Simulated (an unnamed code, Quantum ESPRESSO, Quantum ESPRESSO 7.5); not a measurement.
# Cd(0001), 4 layers, one monolayer of Na on fcc sites: capacitance across a vacuum gap

Aim: potential against charge for Cd(0001), 4 layers, one monolayer of Na on fcc sites facing a metal electrode, and the capacitance that follows.

Main program and level: Quantum ESPRESSO 7.5; plane-wave DFT, PBE, GBRV ultrasoft pseudopotentials (geometry by the unnamed code with PAW datasets; geometry under PBE).

**1. Starting point**

The cell holds 5 atoms: 4 Cd and 1 Na. Cell: a = 2.980 Å, b = 2.980 Å, c = 26.430 Å, α = 90.0°, β = 90.0°, γ = 60.0°. It derives from Cd. Vacuum lies along c.

**2. Relaxation with the unnamed code**

The geometry comes first, from a plane-wave PAW code, so that the later runs on this slab share one structure.

input.yaml reads:

```yaml
crystal:
  lattice:
    - [2.98, 0.0, 0.0]
    - [1.49, 2.5807557033, 0.0]
    - [0.0, 0.0, 26.43042]
  atoms:
    - { symbol: Cd, position: [0.6666666667, 0.6666666667, 0.2951144931] }
    - { symbol: Cd, position: [0.0, 0.0, 0.4014366779] }
    - { symbol: Cd, position: [0.6666666667, 0.6666666667, 0.5077588627] }
    - { symbol: Cd, position: [0.0, 0.0, 0.6140810475] }
    - { symbol: Na, position: [0.3333333333, 0.3333333333, 0.7116479246] }
kpoints:
  mp_grid: { grid: [12, 12, 1] }
hamiltonian:
  xc: pbe
scf:
  occupations: { method: fermi_dirac, width: 0.1 }
  convergence: { dr2_threshold: 1.0e-08 }
efield:
  axis: 3
  dipole_correction: true
  ramp_position: 0.97
  ramp_width: 0.04
relax:
  f_tol: 0.01
  constraints: [{ sites: [0, 1] }]
output:
  write_potential: true
  write_density: true
  volumetric_format: npy
```

Command:

```console
$ dft run input.yaml --threads 4 --pin off --max-ram 8192MiB --backend cpu --events-out ev --progress --plain --runs-dir out
```

Numbers of over 12 decimals in the logs are rounded to 6 here.

Log:

```text
Engine: dft, aarch64-unknown-linux-gnu
Pseudopotentials: kind: paw
Pseudopotential: Cd, paw, valence charge 20, recommended cutoff 420 eV (normal), Cd.paw
Pseudopotential: Na, paw, valence charge 9, recommended cutoff 420 eV (normal), Na.paw
Functional definition: PBE
  parameter kappa = 0.804
  parameter beta = 0.066725
  exchange = pbe_x(kappa = kappa, mu = beta*pi^2/3)
  correlation = pbe_c(beta = beta)
Crystal: 5 atoms, lattice volume = 203.267 Å³
Basis set: ecut = 420 eV, 3869 PW (Γ), exchange–correlation on 40×40×360 points (8 copies of the dense FFT grid, shifted against one another)
Bands: 54, of which v1, the nominal top of the filled ones, is band 45 counted from 1 (44 counted from 0)
Symmetry: 6 space group operations
Space group: P3m1 (ITA 156), of the structure as read, at distance tolerance 5.9e-5 Å
k-points: 19 of 144 (time reversal used)
Non-local potential: Cd, projectors of the file, l = 0: 3, l = 1: 2, l = 2: 2, l = 3: 1
Non-local potential: Na, projectors of the file, l = 0: 3, l = 1: 2, l = 2: 1
PAW form: soft (Blöchl's): semilocal exchange-correlation on the pseudo side does not see the compensation charge
PAW one-centre angular grid: Cd, 590 points (default); XC on 64 Gauss nodes
PAW one-centre angular grid: Na, 110 points (default); XC on 64 Gauss nodes
Initial density: superposition of atomic densities (neutral atoms: chi_scale 0, normalization atom), corrected by the library's trained network
Initial wavefunctions: pseudopotential atomic-orbital guess
Functional: x = pbe(κ = 0.804, μ = 0.219515), c = pbe(β = 0.066725)
SCF iter   1: F=—  HF=-34503.708267 eV  |F-HF|=—  |Δ(HF+E_count)|=         —  Δρ=2.81e-3  dr2=8.51e-1  ethr=1.77e-3  p=0.043 e·Å  D=3.79e-2 V/Å  ΔV_dip=-1.00 eV  dr2_dipole=4.82e-1  V_vac-E_F(+/−)=3.00/4.01 eV  ⟨swp⟩=8.8  Hψ=4240  notcnv=0  defer=12
efield: sawtooth ramp at fractional position 0.9700 (set: `efield.ramp_position`, or a place that a band, a saddle search or an elastic batch's reference lends), width 0.0400; the density the first Hamiltonian is built on has a dipole p = 0.043 e·Å; the dipole correction subtracts the counter field D = 3.79e-2 V/Å, which shifts the + side's vacuum level by -1.00 eV against the − side's; the planar-averaged density in the ramp window peaks in size at 2.3e-4 e/Å³
preconditioner: auto → LDOS  [metal: Δε(μ)=0.183 eV  Ē_g=13.655 eV  σ=0.100 eV  W_gap=0.39  n_scr=20 (ndim 8)  ℏωp=19.3 eV  f_vac=0.464  D(μ)=1.69/eV (n_scr^D=10)  β→1.0]
SCF iter   2: F=—  HF=-34503.663814 eV  |F-HF|=—  |Δ(HF+E_count)|=   4.45e-2  Δρ=1.52e-3  dr2=5.87e-3  ethr=9.56e-4  p=0.018 e·Å  D=1.63e-2 V/Å  ΔV_dip=-0.43 eV  dr2_dipole=6.77e-5  V_vac-E_F(+/−)=3.38/3.82 eV  ⟨swp⟩=2.2  Hψ=1300  notcnv=0  defer=30
SCF iter   3: F=—  HF=-34503.663862 eV  |F-HF|=—  |Δ(HF+E_count)|=   4.80e-5  Δρ=1.18e-3  dr2=5.93e-3  ethr=6.60e-6  p=0.019 e·Å  D=1.73e-2 V/Å  ΔV_dip=-0.46 eV  dr2_dipole=5.12e-4  V_vac-E_F(+/−)=3.35/3.81 eV  ⟨swp⟩=2.6  Hψ=2080  notcnv=0  defer=30
SCF iter   4: F=—  HF=-34503.663003 eV  |F-HF|=—  |Δ(HF+E_count)|=   8.59e-4  Δρ=4.19e-4  dr2=4.87e-4  ethr=6.60e-6  p=0.019 e·Å  D=1.70e-2 V/Å  ΔV_dip=-0.45 eV  dr2_dipole=1.65e-4  V_vac-E_F(+/−)=3.36/3.81 eV  ⟨swp⟩=2.0  Hψ=1627  notcnv=0  defer=30
SCF iter   5: F=—  HF=-34503.662907 eV  |F-HF|=—  |Δ(HF+E_count)|=   9.57e-5  Δρ=8.37e-5  dr2=1.57e-5  ethr=5.47e-7  p=0.019 e·Å  D=1.66e-2 V/Å  ΔV_dip=-0.44 eV  dr2_dipole=2.01e-7  V_vac-E_F(+/−)=3.37/3.81 eV  ⟨swp⟩=2.0  Hψ=1630  notcnv=0  defer=30
SCF iter   6: F=—  HF=-34503.662936 eV  |F-HF|=—  |Δ(HF+E_count)|=   2.87e-5  Δρ=1.94e-5  dr2=1.14e-6  ethr=1.76e-8  p=0.019 e·Å  D=1.65e-2 V/Å  ΔV_dip=-0.44 eV  dr2_dipole=3.15e-7  V_vac-E_F(+/−)=3.37/3.81 eV  ⟨swp⟩=2.4  Hψ=1720  notcnv=0  defer=30
SCF iter   7: F=—  HF=-34503.662984 eV  |F-HF|=—  |Δ(HF+E_count)|=   4.86e-5  Δρ=5.46e-6  dr2=9.76e-8  ethr=1.28e-9  p=0.019 e·Å  D=1.65e-2 V/Å  ΔV_dip=-0.44 eV  dr2_dipole=7.92e-9  V_vac-E_F(+/−)=3.37/3.81 eV  ⟨swp⟩=2.0  Hψ=1476  notcnv=0  defer=27
SCF iter   8: F=—  HF=-34503.662985 eV  |F-HF|=—  |Δ(HF+E_count)|=   6.96e-8  Δρ=2.19e-6  dr2=1.67e-8  ethr=1.12e-11  p=0.019 e·Å  D=1.65e-2 V/Å  ΔV_dip=-0.44 eV  dr2_dipole=2.29e-9  V_vac-E_F(+/−)=3.37/3.81 eV  ⟨swp⟩=9.2  Hψ=6310  notcnv=0
SCF iter   9: F=-34503.662985 eV  HF=-34503.662985 eV  |F-HF|=9.90e-10  |Δ(HF+E_count)|=   4.19e-9  Δρ=5.51e-7  dr2=8.22e-10  ethr=1.12e-11  p=0.019 e·Å  D=1.65e-2 V/Å  ΔV_dip=-0.44 eV  dr2_dipole=4.27e-11  V_vac-E_F(+/−)=3.37/3.81 eV  ⟨swp⟩=8.2  Hψ=5655  notcnv=0
SCF 1 converged in 9 iterations: F = -34503.662985 eV  dr2 = 8.22e-10
  greatest PAW one-centre occupation: 1.000 electrons in one spin orbital (limit 2), on the Cd atom at site 3 (counted from 0), in its partial waves of l = 0
relax step   1: F+E_penalty+E_count = -34503.66298453 eV  Δ(F+E_penalty+E_count) = +0.000e0 eV  max|allowed force component| = 4.502e-1 eV/Å  Δτ_max = 0.0000 Å  (9 SCF iters, accepted)
Initial density: handed on by an earlier stage of this run
Initial wavefunctions: those handed on with the density
iter 1 solved again at ethr=4.83e-5 eV; its pass at ethr=3.10e-3 eV (dr2=4.30e-2 eV) is discarded
SCF iter   1: F=—  HF=-34503.727996 eV  |F-HF|=—  |Δ(HF+E_count)|=         —  Δρ=1.44e-3  dr2=3.02e-2  ethr=4.83e-5  p=0.019 e·Å  D=1.65e-2 V/Å  ΔV_dip=-0.44 eV  dr2_dipole=5.75e-4  V_vac-E_F(+/−)=3.32/3.76 eV  ⟨swp⟩=1.5  Hψ=3513  notcnv=0  defer=24
efield: sawtooth ramp at fractional position 0.9700 (set: `efield.ramp_position`, or a place that a band, a saddle search or an elastic batch's reference lends), width 0.0400; the density the first Hamiltonian is built on has a dipole p = 0.019 e·Å; the dipole correction subtracts the counter field D = 1.65e-2 V/Å, which shifts the + side's vacuum level by -0.44 eV against the − side's; the planar-averaged density in the ramp window peaks in size at 5.8e-6 e/Å³
preconditioner: auto → LDOS  [metal: Δε(μ)=0.079 eV  Ē_g=13.758 eV  σ=0.100 eV  W_gap=0.19  n_scr=20 (ndim 8)  ℏωp=19.3 eV  f_vac=0.455  D(μ)=1.53/eV (n_scr^D=8)  β→1.0]
SCF iter   2: F=—  HF=-34503.724871 eV  |F-HF|=—  |Δ(HF+E_count)|=   3.12e-3  Δρ=1.29e-3  dr2=7.11e-3  ethr=3.40e-5  p=0.017 e·Å  D=1.52e-2 V/Å  ΔV_dip=-0.40 eV  dr2_dipole=2.20e-4  V_vac-E_F(+/−)=3.38/3.78 eV  ⟨swp⟩=2.0  Hψ=1531  notcnv=0  defer=24
SCF iter   3: F=—  HF=-34503.724238 eV  |F-HF|=—  |Δ(HF+E_count)|=   6.33e-4  Δρ=6.58e-4  dr2=1.62e-3  ethr=7.99e-6  p=0.018 e·Å  D=1.64e-2 V/Å  ΔV_dip=-0.43 eV  dr2_dipole=8.99e-5  V_vac-E_F(+/−)=3.35/3.78 eV  ⟨swp⟩=2.0  Hψ=1830  notcnv=0  defer=24
[...]
SCF iter   8: F=-34503.741426 eV  HF=-34503.741426 eV  |F-HF|=8.08e-10  |Δ(HF+E_count)|=   2.07e-8  Δρ=9.91e-7  dr2=3.16e-9  ethr=1.12e-11  p=0.021 e·Å  D=1.85e-2 V/Å  ΔV_dip=-0.49 eV  dr2_dipole=3.56e-10  V_vac-E_F(+/−)=3.29/3.78 eV  ⟨swp⟩=6.8  Hψ=6234  notcnv=0
WARN: efield: at this solve's end the planar-averaged density reaches 1.46e-5 e/Å³ inside the ramp window [0.9322, 0.0478] (bound 1e-5 e/Å³), and -6.68e-6 e/Å³ on another of its planes; by the running means of the window's planes the mean density over a ramp is at most 1.28e-5 e/Å³, which is held to the bound (the quickstart, § The vacuum guard, A window that rings); the window's nearer edge stands 5.44 Å from this s [...]
SCF 3 converged in 8 iterations: F = -34503.741426 eV  dr2 = 3.16e-9
relax step   3: F+E_penalty+E_count = -34503.74142635 eV  Δ(F+E_penalty+E_count) = -1.749e-2 eV  max|allowed force component| = 5.613e-2 eV/Å  Δτ_max = 0.1908 Å  (8 SCF iters, accepted)
[...]
relax step   4: F+E_penalty+E_count = -34503.74761355 eV  Δ(F+E_penalty+E_count) = -6.187e-3 eV  max|allowed force component| = 1.299e-2 eV/Å  Δτ_max = 0.1487 Å  (8 SCF iters, accepted)
[...]
relax step   5: F+E_penalty+E_count = -34503.74889658 eV  Δ(F+E_penalty+E_count) = -1.283e-3 eV  max|allowed force component| = 4.878e-3 eV/Å  Δτ_max = 0.0890 Å  (7 SCF iters, accepted)
SCF iter   1: F=—  HF=-34503.748871 eV  |F-HF|=—  |Δ(HF+E_count)|=         —  Δρ=2.36e-4  dr2=3.56e-4  ethr=2.80e-6  p=0.022 e·Å  D=1.97e-2 V/Å  ΔV_dip=-0.52 eV  dr2_dipole=6.58e-5  V_vac-E_F(+/−)=3.28/3.80 eV  ⟨swp⟩=3.6  Hψ=2184  notcnv=0  defer=35
efield: sawtooth ramp at fractional position 0.9700 (set: `efield.ramp_position`, or a place that a band, a saddle search or an elastic batch's reference lends), width 0.0400; the density the first Hamiltonian is built on has a dipole p = 0.022 e·Å; the dipole correction subtracts the counter field D = 1.97e-2 V/Å, which shifts the + side's vacuum level by -0.52 eV against the − side's; the planar-averaged density in the ramp window peaks in size at 1.8e-5 e/Å³
preconditioner: auto → LDOS  [metal: Δε(μ)=0.127 eV  Ē_g=13.667 eV  σ=0.100 eV  W_gap=0.29  n_scr=20 (ndim 8)  ℏωp=19.3 eV  f_vac=0.438  D(μ)=1.40/eV (n_scr^D=8)  β→1.0]
SCF iter   2: F=—  HF=-34503.748876 eV  |F-HF|=—  |Δ(HF+E_count)|=   4.48e-6  Δρ=1.55e-4  dr2=1.73e-4  ethr=4.01e-7  p=0.022 e·Å  D=1.98e-2 V/Å  ΔV_dip=-0.52 eV  dr2_dipole=6.27e-5  V_vac-E_F(+/−)=3.28/3.80 eV  ⟨swp⟩=2.0  Hψ=1635  notcnv=0  defer=35
SCF iter   3: F=—  HF=-34503.748874 eV  |F-HF|=—  |Δ(HF+E_count)|=   1.76e-6  Δρ=3.13e-5  dr2=6.08e-6  ethr=1.94e-7  p=0.022 e·Å  D=1.97e-2 V/Å  ΔV_dip=-0.52 eV  dr2_dipole=4.45e-6  V_vac-E_F(+/−)=3.28/3.80 eV  ⟨swp⟩=2.0  Hψ=1423  notcnv=0  defer=35
SCF iter   4: F=—  HF=-34503.748935 eV  |F-HF|=—  |Δ(HF+E_count)|=   6.06e-5  Δρ=1.86e-5  dr2=2.02e-6  ethr=6.83e-9  p=0.022 e·Å  D=1.97e-2 V/Å  ΔV_dip=-0.52 eV  dr2_dipole=8.16e-7  V_vac-E_F(+/−)=3.28/3.80 eV  ⟨swp⟩=2.0  Hψ=1532  notcnv=0  defer=35
SCF iter   5: F=—  HF=-34503.748935 eV  |F-HF|=—  |Δ(HF+E_count)|=   1.61e-8  Δρ=7.11e-6  dr2=1.14e-7  ethr=2.27e-9  p=0.022 e·Å  D=1.97e-2 V/Å  ΔV_dip=-0.52 eV  dr2_dipole=1.00e-9  V_vac-E_F(+/−)=3.28/3.80 eV  ⟨swp⟩=2.0  Hψ=1456  notcnv=0  defer=35
SCF iter   6: F=-34503.748935 eV  HF=-34503.748935 eV  |F-HF|=5.67e-9  |Δ(HF+E_count)|=   3.04e-8  Δρ=1.06e-6  dr2=6.04e-9  ethr=1.12e-11  p=0.022 e·Å  D=1.97e-2 V/Å  ΔV_dip=-0.52 eV  dr2_dipole=2.52e-9  V_vac-E_F(+/−)=3.28/3.80 eV  ⟨swp⟩=7.0  Hψ=6651  notcnv=0
WARN: efield: at this solve's end the planar-averaged density reaches 1.69e-5 e/Å³ inside the ramp window [0.9322, 0.0478] (bound 1e-5 e/Å³); the window's nearer edge stands 5.19 Å from this solve's nearest atom along the axis. Its work functions, free energy, forces, stress, dipole, levels and responses can be off, and this figure does not tell by how much. A short vacuum, a low `basis.ecutwfc` or `basis.ecutrho_ratio` and negative occupations (`scf.occupations.method`) can put density there. See the manual's quickstart, § The vacuum guard
SCF 6 converged in 6 iterations: F = -34503.748935 eV  dr2 = 6.04e-9
relax step   6: F+E_penalty+E_count = -34503.74893456 eV  Δ(F+E_penalty+E_count) = -3.797e-5 eV  max|allowed force component| = 3.255e-3 eV/Å  Δτ_max = 0.0139 Å  (6 SCF iters, accepted)
NSCF: frozen V_eff on 19 k-points
the band table was solved once a step of the walk had ended and its energy, with any forces and stress, was formed, with the checks that follow a solve (5032 applications of the Hamiltonian). They found nothing against the state; the energy, forces and stress were not computed again (output.eigenvalues in the input reference)
WARN: The output density's exchange-correlation potential varies sharply where the density is thin. Do not read a vacuum level from v_tot or v_xc, or from such a field of the output density. On a cell that repeats whose density bears no net charge and no dipole along the vacuum's axis use v_es (v_loc + v_h of the components); under efield.dipole_correction with no amplitude use v_es + v_field, which holds any externa [...]
SCF converged after 6 iterations
Free energy (F): -34503.748935 eV
Harris-Foulkes:  -34503.748935 eV  (|F-HF|=5.67e-9)
Internal energy: -34503.701025 eV  (E = F + TS)
E sigma→0 (E₀):  -34503.724980 eV
Entropy (-TS):   -0.047909 eV (-9.582 meV/atom)
Fermi energy:    5.166511 eV
Dipole field:    D = 0.019761 V/Å  (p = 0.022198 e·Å, saw-weighted, corrected)
Work function:   Φ+ = 3.2753 eV   Φ− = 3.7979 eV
Levels:          The Fermi level and band energies are counted from a zero that moves with the ramp; work functions are not
Vacuum region:   at the solve's end the planar-averaged density reaches 1.69e-5 e/Å³ inside the ramp window [0.9322, 0.0478] (bound 1e-5 e/Å³)
--- Per-component energies (eV) ---
  E_band       = -2553.004677
  E_kinetic    = 2140.018651
  E_local      = -117858.861721  (includes V_loc(G=0)·N_el)
  E_nonlocal   = 243.272755
  E_hartree    = 58026.468037
  E_xc         = -747.333327
  E_vxc        = -938.564906  (∫ρ·V_xc dr)
  E_paw        = -16590.758229  (= ΣΔE_a)
  E_vpaw       = -2191.991731  (= ΣTr[D̂ρ^β])
  E_aug_tail   = 0.000026  (compensation charges beyond the density's cutoff)
  E_efield     = 0.000219  (sawtooth field / dipole correction)
  E_vefield    = 0.181735  (∫n·V_field dr)
  E_ewald      = 40283.492564
  E_smearing   = -0.047909  (= −TS)
  E_closure    = -0.000000  (closes the sum)
  Σ components = -34503.748935   (vs F -34503.748935, Δ=0.00e0)
--- Forces (eV/Å), atoms counted from 1 ---
  atom   1  Cd    -0.00000000     0.00000000    -0.12926612
  atom   2  Cd     0.00000000    -0.00000000     0.13004911
  atom   3  Cd    -0.00000000     0.00000000    -0.00325458
  atom   4  Cd     0.00000000    -0.00000000     0.00246749
  atom   5  Na     0.00000000    -0.00000000    -0.00000000
  max |Σ_I F_I| component: 4.11e-6 eV/Å
--- Band table (eV; the first three rows and the last of 19) ---
  k-point 0: bands = [... 41 lower, -2.5781, -1.2433, 0.3568, 2.1630, 3.4106, 5.1087, 6.9585, 8.0283, ... 5 higher]
  k-point 1: bands = [... 41 lower, -2.3963, -1.0743, 0.5097, 2.3536, 3.6061, 5.2812, 7.1166, 8.1867, ... 5 higher]
  k-point 2: bands = [... 41 lower, -1.8843, -0.5804, 0.9634, 2.8987, 4.1835, 5.7903, 7.5871, 8.6582, ... 5 higher]
  k-point 18: bands = [... 41 lower, 5.5146, 5.9201, 6.0656, 6.0811, 6.5264, 6.9343, 7.2465, 7.5825, ... 5 higher]
--- Relaxed structure (6 steps of the walk, 6 accepted, 0 SCFs on fresh bases) ---
  F+E_penalty+E_count = -34503.74893456 eV   max|allowed force component| = 3.255e-3 eV/Å
  atoms:
    - { symbol: Cd, position: [0.666667, 0.666667, 0.2951144931] }
    - { symbol: Cd, position: [-1.850371707762447e-17, -1.850371707762447e-17, 0.401437] }
    - { symbol: Cd, position: [0.666667, 0.666667, 0.513028] }
    - { symbol: Cd, position: [-1.5747289620941166e-17, -1.8503717077624465e-17, 0.622479] }
    - { symbol: Na, position: [0.333333, 0.333333, 0.735748] }
```

Elapsed: 40 s, on 4 threads of Arm Neoverse N1, shared host; peak memory 0.59 GiB; 2.6 min of CPU time.

The steps of the relaxation:

```tsv
step	energy less that of the first step (eV)	largest force component (eV/Å)
1	0.0000	0.4502
2	-0.0609	0.1400
3	-0.0784	0.0561
4	-0.0846	0.0130
5	-0.0859	0.0049
6	-0.0860	0.0033
```

The atoms that moved most (Å):

```tsv
atom	dx	dy	dz	length
Na5	0.000	0.000	0.637	0.637
Cd4	0.000	0.000	0.222	0.222
Cd3	0.000	0.000	0.139	0.139
```

Final coordinates:

```xyz
5
Lattice="2.9800 0.0000 0.0000 1.4900 2.5808 0.0000 0.0000 0.0000 26.4304" Properties=species:S:1:pos:R:3
Cd    2.9800    1.7205    7.8000
Cd    0.0000    0.0000   10.6101
Cd    2.9800    1.7205   13.5595
Cd    0.0000    0.0000   16.4524
Na    1.4900    0.8603   19.4461
```

The relaxation lowers the energy by 17 meV an atom. Held were the atoms numbered 1 and 2; the forces quoted are those on the free ones.

This step gave:

- free energy: -34503.7489 eV
- energy at zero smearing: -34503.7250 eV
- smearing term TS: 0.04791 eV
- Fermi energy: 5.167 eV
- symmetry operations: 6
- work function of the upper face: 3.275 eV
- work function of the lower face: 3.798 eV
- dipole along the normal: 0.02220 e·Å

(Part 1 of 6 ends here.)

[Logs are printed without paths, hosts, clocks, repeated set-up lines and the standing remarks that a program may print on its own settings, such as how far it seeks lower states.]

[Hosts, paths, dates, database ids (printed as entryN), source tags and the programs' standing remarks are cut or masked in the printed files.]

[Maps of the electrostatic potential energy from the unnamed code leave out the sawtooth potential of an applied field or a dipole correction, so their vacuum need not be flat; planar profiles and work functions include it.]
